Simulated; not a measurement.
# Ab initio melt-quench of Bi3.2O66.1Te30.6 (186 atoms), part 3 of 3

Aim: cool Bi3.2O66.1Te30.6 (186 atoms) from the melt with forces from DFT, and see what structure freezes in.

Kohn-Sham DFT, r2SCAN+D3(BJ), PAW (set soft_2), plane waves.

The cell: 6 Bi, 123 O and 57 Te. Only the Γ point is sampled, in a cell whose shortest periodic width is 15 Å. Spin–orbit coupling is left out.

So far, density (g/cm³): step 5 (local order late in the run) 5.43; step 8 (local order late in the run) 5.43; step 10 (distances and neighbours after relaxation) 5.66.

**11. Single point of the relaxed cell**

The electronic structure is read at the final geometry, in a run of its own.

The input, input.yaml:

```yaml
crystal:
  lattice:
    - [14.90009, 0.10115, 0.3384]
    - [0.10115, 14.00784, -0.59798]
    - [0.3384, -0.59798, 14.7885]
  atoms:
    - { symbol: Bi, position: [0.69353, 0.01956, 0.1692] }
    - { symbol: Bi, position: [0.7462, 0.31217, 0.77087] }
    - { symbol: Bi, position: [0.51864, 0.36156, 0.67028] }
    - { symbol: Bi, position: [0.08184, 0.65112, 0.97633] }
    - { symbol: Bi, position: [0.81637, 0.96762, 0.35732] }
    - { symbol: Bi, position: [0.98367, 0.27952, 0.69668] }
    - { symbol: O, position: [0.10881, 0.53505, 0.55745] }
    - { symbol: O, position: [0.14416, 0.54305, 0.88315] }
    - { symbol: O, position: [0.91848, 0.75596, 0.4763] }
    - { symbol: O, position: [0.84602, 0.658, 0.80678] }
    - { symbol: O, position: [0.86056, 0.51237, 0.39721] }
    - { symbol: O, position: [0.38708, 0.36462, 0.76046] }
    - { symbol: O, position: [0.56038, 0.0193, 0.74264] }
    - { symbol: O, position: [0.83388, 0.08321, 0.16005] }
    - { symbol: O, position: [0.04892, 0.51205, 0.25539] }
    - { symbol: O, position: [0.07679, 0.23654, 0.82607] }
    - { symbol: O, position: [0.40385, 0.22281, 0.88374] }
    - { symbol: O, position: [0.44279, 0.56509, 0.51552] }
    - { symbol: O, position: [0.39372, 0.10434, 0.66284] }
    - { symbol: O, position: [0.93434, 0.66294, 0.20711] }
    - { symbol: O, position: [0.07947, 0.14201, 0.97449] }
    - { symbol: O, position: [0.0658, 0.8447, 0.55735] }
    - { symbol: O, position: [0.60207, 0.77215, 0.92065] }
    - { symbol: O, position: [0.87992, 0.09314, 0.60925] }
    - { symbol: O, position: [0.93566, 0.53768, 0.59941] }
    - { symbol: O, position: [0.57582, 0.39249, 0.80858] }
    - { symbol: O, position: [0.72986, 0.72549, 0.12723] }
    - { symbol: O, position: [0.96493, 0.95403, 0.46118] }
    - { symbol: O, position: [0.87359, 0.30443, 0.83396] }
    - { symbol: O, position: [0.04474, 0.56554, 0.08167] }
    - { symbol: O, position: [0.45883, 0.76438, 0.56289] }
    - { symbol: O, position: [0.50697, 0.7401, 0.24976] }
    [... 148 atom lines left out ...]
    - { symbol: Te, position: [0.80241, 0.34981, 0.52787] }
    - { symbol: Te, position: [0.06005, 0.63571, 0.20829] }
    - { symbol: Te, position: [0.54879, 0.55761, 0.24717] }
    - { symbol: Te, position: [0.42491, 0.26335, 0.40421] }
    - { symbol: Te, position: [0.90352, 0.71723, 0.34064] }
    - { symbol: Te, position: [0.31481, 0.30751, 0.8486] }
kpoints:
  mp_grid: { grid: [1, 1, 1] }
hamiltonian:
  xc: r2scan
  dispersion: d3bj
scf:
  occupations: { method: fermi_dirac, width: 0.05 }
output:
  forces: true
  stress: true
  populations: intrinsic
  dos:
    method: { smearing: { sigma: 0.1 } }
    de: 0.1
    projected: { site_lists: { Bi: [Bi], O: [O], Te: [Te] } }
  eigenvalues: true
  write_density: true
  write_potential: true
  volumetric_format: npy
  elf: true
```

Launch:

```bash
$ dft run input.yaml --threads 32 --pin off --max-ram 92160MiB --backend cuda --events-out ev --progress --plain --runs-dir out --max-vram 78GiB
```

The job ended after 6 s (1 × NVIDIA GB200 with 32 threads of Arm Neoverse V2, shared host; peak memory 4.8 GiB; 49 s of CPU time).

That memory is the host's; the program planned up to 11.8 GiB on the GPU.

The run gave:

```yaml
free_energy: -542980.2855 eV
free_energy_per_atom: -2919.2488 eV/atom
scf_cycles: 11
pressure: 0.01398 GPa
r_m_s_force_component: 0.01096 eV/Å
longest_force: 0.05013 eV/Å
fermi_energy: 8.197 eV
spacing_of_highest_filled_and_lowest_empty_level: 1.915 eV
```

Intrinsic-atomic-orbital charges by element:

```csv
element,coordination,atoms,mean charge (e),spread,least,most
Bi,all,6,1.48,0.0442,1.43,1.56
O,all,123,-0.957,0.0848,-1.03,-0.488
Te,all,57,1.91,0.200,1.14,2.77
```

Density of states as counts of states in windows of 1 eV (from the Fermi level), total and some projections:

```csv
from (eV),to (eV),total,O p,Te p,Te s,O s
-14,-13,21.4,7.1,0.6,11.7,1.6
-13,-12,37.2,11.9,1.5,17.7,3.9
-12,-11,33.6,10.1,1.9,14.3,4.5
-11,-10,26.8,7.4,1.8,10.9,4.2
-10,-9,6.8,1.5,0.5,2.7,1.2
-9,-8,31.6,20.0,9.4,0.8,0.9
-8,-7,83.3,52.6,23.8,2.1,2.6
-7,-6,88.3,58.4,21.1,2.1,3.8
-6,-5,89.4,64.8,15.8,2.2,3.3
-5,-4,118.3,99.2,10.1,2.3,2.3
-4,-3,177.9,160.3,7.8,3.5,1.4
-3,-2,122.7,101.7,8.6,7.5,0.7
-2,-1,25.6,17.3,4.7,2.6,0.2
-1,0,1.3,0.4,0.7,0.1,0.0
0,1,1.8,0.4,1.1,0.1,0.1
1,2,34.2,6.7,19.2,1.0,3.1
2,3,73.1,15.5,41.0,1.5,5.8
3,4,83.2,20.7,43.3,2.1,4.7
```

Between -26 and -14 eV lie 306 more states.

The stored curve holds about 1170 of the 1740 electrons; the rest, give or take the few that broadening carries across the Fermi level, lie in deeper levels below its range.

Not all projections were asked for or kept, so they needn't add up to the total.

The levels nearest the highest filled one (over half full), pooled over k-points and spins:

```csv
level less the highest filled one (eV),occupation
-0.704,2
-0.667,2
-0.634,2
-0.387,2
-0.173,2
0,2
1.91,0
2.08,0
2.15,0
2.22,0
2.40,0
2.46,0
```

Mean intrinsic-atomic-orbital charges: Bi +1.48, O -0.96, Te +1.91 e. The largest share in the top eV of filled states is O p (68 % of the projected weight), and in the lowest eV of empty states Te p (60 % of the projected weight).

A closer look about Bi4, one of the 6 Bi atoms: 11 atoms, nearest first, numbered in the order of the input, with positions taken from that point.

```csv
atom,x,y,z,distance (Å),bonds,intrinsic-atomic-orbital charge (e)
Bi4,0.00,0.00,0.00,0.00,4,1.46
O30,-0.53,-1.27,1.60,2.10,2,-0.98
O85,1.84,-0.04,1.08,2.14,2,-0.99
O8,0.89,-1.45,-1.29,2.14,2,-0.94
O101,-1.88,-1.31,-0.86,2.45,2,-0.97
O118,-0.11,2.23,2.15,3.10,2,-0.98
O103,-2.67,1.77,1.10,3.39,2,-0.94
O90,-1.94,2.15,-1.80,3.41,2,-0.92
Te182,-0.25,-0.36,3.43,3.46,4,1.97
Te155,0.37,-3.25,-1.30,3.52,3,1.93
O104,-0.94,-0.41,-3.38,3.53,2,-0.93
```

The column of bonds counts only the pairs O-O within 1.49 Å, O-Te within 2.49 Å, O-Bi within 2.68 Å, Te-Te within 3.12 Å; other neighbours, such as metal atoms beside each other in a compound, aren't counted, and periodic images can show an atom twice.

**12. Functional HSE06+D3(BJ) (420 eV)**

HSE06 mixes in a quarter of exact exchange at short range, which counters self-interaction, at a higher cost. Besides, the parameters of the dispersion term change with the functional and the cutoff goes from 500 to 420 eV.

This step: Kohn-Sham DFT, HSE06+D3(BJ), PAW (set soft_2), plane waves.

input.yaml, the sections that differ from step 11:

```yaml
hamiltonian:
  xc: hse06
  dispersion: d3bj
output:
  forces: true
  stress: true
  populations: true
  dos:
    method: { smearing: { sigma: 0.1 } }
    de: 0.1
    projected: { site_lists: { Bi: [Bi], O: [O], Te: [Te] } }
  eigenvalues: true
# crystal, kpoints, scf: as in step 11
```

Elapsed: 66 s, on 1 × NVIDIA GB200 with 32 threads; peak memory 18 GiB; 18 min of CPU time.

That memory is the host's.

The program notes that the exchange threshold is loose for the stress.

Geometry and reference: those of the single point of the relaxed cell.

Forces differ from those of the single point of the relaxed cell by 218 meV/Å r.m.s.; the pressure by -2.9 GPa and the gap by +0.58 eV. It took 66 s and 26 cycles; the reference's time can't be set against it, since the two runs asked for unlike analyses.

Numbers from this run:

```
free energy                                      : -542159.3690 eV
free energy per atom                             : -2914.8353 eV/atom
SCF cycles                                       : 26
pressure                                         : -2.912 GPa
r.m.s. force component                           : 0.2173 eV/Å
longest force                                    : 0.6256 eV/Å
Fermi energy                                     : 8.103 eV
gap (highest filled to lowest empty level) : 2.492 eV
spilling of the projection                       : 0.007831
```

Length of the force by element and coordination:

```csv
element,coordination,atoms,mean length of the force (eV/Å),spread,least,most
Bi,all,6,0.360,0.0342,0.286,0.389
Bi,4,3,0.371,-,0.365,0.380
Bi,5,3,0.349,0.0455,0.286,0.389
O,all,123,0.292,0.0863,0.104,0.626
O,1,8,0.369,0.054,0.262,0.431
O,2,105,0.294,0.0845,0.136,0.625
O,3,10,0.214,0.0583,0.104,0.316
Te,all,57,0.490,0.089,0.0196,0.617
Te,3,15,0.507,0.0905,0.234,0.617
Te,4,30,0.496,0.047,0.363,0.593
Te,5,8,0.476,0.0556,0.403,0.587
Te,6,4,0.405,0.225,0.0196,0.582
```

Löwdin charges by element and coordination (they lack the spilled electrons, 0.073 e an atom on average):

```csv
element,coordination,atoms,mean charge (e),spread,least,most
Bi,all,6,1.54,0.0457,1.48,1.62
Bi,4,3,1.50,0.0165,1.48,1.52
Bi,5,3,1.57,0.0396,1.53,1.62
O,all,123,-0.876,0.0793,-0.951,-0.436
O,1,8,-0.928,0.0157,-0.946,-0.896
O,2,105,-0.870,0.0838,-0.951,-0.436
O,3,10,-0.894,0.0232,-0.924,-0.853
Te,all,57,1.97,0.197,1.19,2.80
Te,3,15,1.89,0.253,1.19,2.03
Te,4,30,1.97,0.112,1.51,2.08
Te,5,8,1.98,0.092,1.76,2.09
Te,6,4,2.20,0.348,1.95,2.80
```

States in the cell by windows of 1 eV, zero at the Fermi level; some projections on atomic orbitals stand beside the total:

```csv
from (eV),to (eV),total,O p,Te p,Te s,O s
-14,-13,35.3,11.6,1.3,17.0,3.7
-13,-12,31.0,9.8,1.6,13.0,4.1
-12,-11,28.3,8.3,1.8,11.4,4.4
-11,-10,11.0,3.0,0.8,3.9,1.7
-10,-9,16.3,9.5,4.2,1.2,0.9
-9,-8,71.2,45.5,20.5,1.6,2.1
-8,-7,89.1,58.9,21.8,2.1,3.4
-7,-6,83.3,59.5,15.8,1.9,3.2
-6,-5,102.0,82.5,11.4,2.0,2.5
-5,-4,156.4,140.1,7.5,2.6,1.5
-4,-3,143.8,126.7,7.2,5.0,0.8
-3,-2,69.6,49.6,8.8,7.7,0.5
-2,-1,8.4,4.0,3.3,0.7,0.1
-1,1,0.0,0.0,0.0,0.0,0.0
1,2,15.0,2.7,8.7,0.7,1.3
2,3,60.1,11.1,34.0,1.2,5.5
3,4,72.3,15.5,39.4,1.7,5.2
4,5,77.2,19.1,39.5,2.2,3.7
```

Between -26 and -14 eV lie 316 more states.

The stored curve holds about 1162 of the 1740 electrons; the rest, give or take the few that broadening carries across the Fermi level, lie in deeper levels below its range.

Not all projections were asked for or kept, so they needn't add up to the total.

The levels nearest the highest filled one (over half full), pooled over k-points and spins:

```csv
level less the highest filled one (eV),occupation
-0.869,2
-0.851,2
-0.752,2
-0.468,2
-0.209,2
0,2
2.49,0
2.64,0
2.80,0
2.88,0
3.04,0
3.09,0
```

**13. Outcome**

```json
{
  "mean temperature, second half (liquid at 1350 K)": "1862 K",
  "temperature swing, second half (liquid at 1350 K)": "70.41 K",
  "mean pressure, second half (liquid at 1350 K)": "3.162 GPa",
  "slope of the conserved energy against time, by least squares (liquid at 1350 K)": "-1.554 meV/atom/ps",
  "mean temperature, second half (held at 300 K)": "341.7 K",
  "temperature swing, second half (held at 300 K)": "15.97 K",
  "slope of the conserved energy against time, by least squares (held at 300 K)": "-0.322 meV/atom/ps",
  "energy change in the relaxation (cell and atoms relaxed)": "-70.7 meV/atom",
  "r.m.s. displacement (cell and atoms relaxed)": "0.947 Å",
  "largest displacement (cell and atoms relaxed)": "3.677 Å",
  "free energy per atom": "-2919.2488 eV/atom",
  "density": "5.659 g/cm³",
  "pressure": "0.01398 GPa",
  "r.m.s. force component": "0.01096 eV/Å",
  "gap (highest filled to lowest empty level)": "1.915 eV",
  "wall time of the 8 DFT runs": "31 min"
}
```

Melting at 1800 K: by the end of the lags followed (0.10 ps), the least mobile element has a mean square displacement of 0.27 Å², too little over such short lags to show that the memory of the start is lost. Melting at 1800 K: the mean temperature of 2857 K lies well off the 1800 K of the input, so the thermostat hasn't yet brought the run to equilibrium. Liquid at 1350 K: by the end of the lags followed (0.09 ps), the least mobile element has a mean square displacement of 0.11 Å², too little over such short lags to show that the memory of the start is lost. Liquid at 1350 K: the potential energy still drifts by -17 meV/atom between the last two quarters, so the cell isn't at equilibrium and its averages are those of a relaxing fluid. Liquid at 1350 K: the mean temperature of 1862 K lies well off the 1350 K of the input, so the thermostat hasn't yet brought the run to equilibrium. Quench from 1350 to 300 K: the potential energy falls by 199 meV/atom from the first block (1376 K) to the last (528 K); harmonic vibrations alone would give 110 meV/atom, and the rest comes from structural change and anharmonicity.

Cell and atoms relaxed: the relaxation changed the energy by -70.7 meV/atom, and atoms moved by 0.95 Å r.m.s., 3.7 Å at most. The highest filled and lowest empty levels differ by 1.91 eV (at Γ alone); a semilocal functional narrows such gaps, while the missing spin–orbit coupling widens them for these heavy elements, so the errors pull opposite ways. In a disordered cell it changes from sample to sample, and tail or defect levels can set it. HSE06 at the same geometry puts the gap at 2.49 eV, a change of +0.58 eV.

Caveats: The cell was cooled in DFT dynamics at 1944 K/ps, far faster than any laboratory quench, so it likely holds more defects and strain than a real glass. At the set density the liquid holds a mean pressure of 3.2 GPa, so this isn't the functional's own density for the liquid at that temperature.

Against the measurements quoted at the start:

```csv
quantity,measured,this cell,difference,method of the measurement
"density, glass",5.43 g/cm³,5.66 g/cm³,+4.2 %,measured bulk density
"optical gap, glass",2.4 eV,1.91 eV,-0.49 eV,"optical absorption, Tauc plot (indirect)"
```

The cell differs from the measured density by up to 4.2 %. The structures come from short DFT dynamics in a small cell, at a density set beforehand until any relaxation of the cell. An optical gap and a spacing of Kohn–Sham levels are different quantities.

[Logs are printed without paths, hosts, clocks, repeated set-up lines and the standing remarks that a program may print on its own settings, such as how far it seeks lower states.]

[Hosts, paths, dates, database ids (printed as entryN), source tags and the programs' standing remarks are cut or masked in the printed files.]
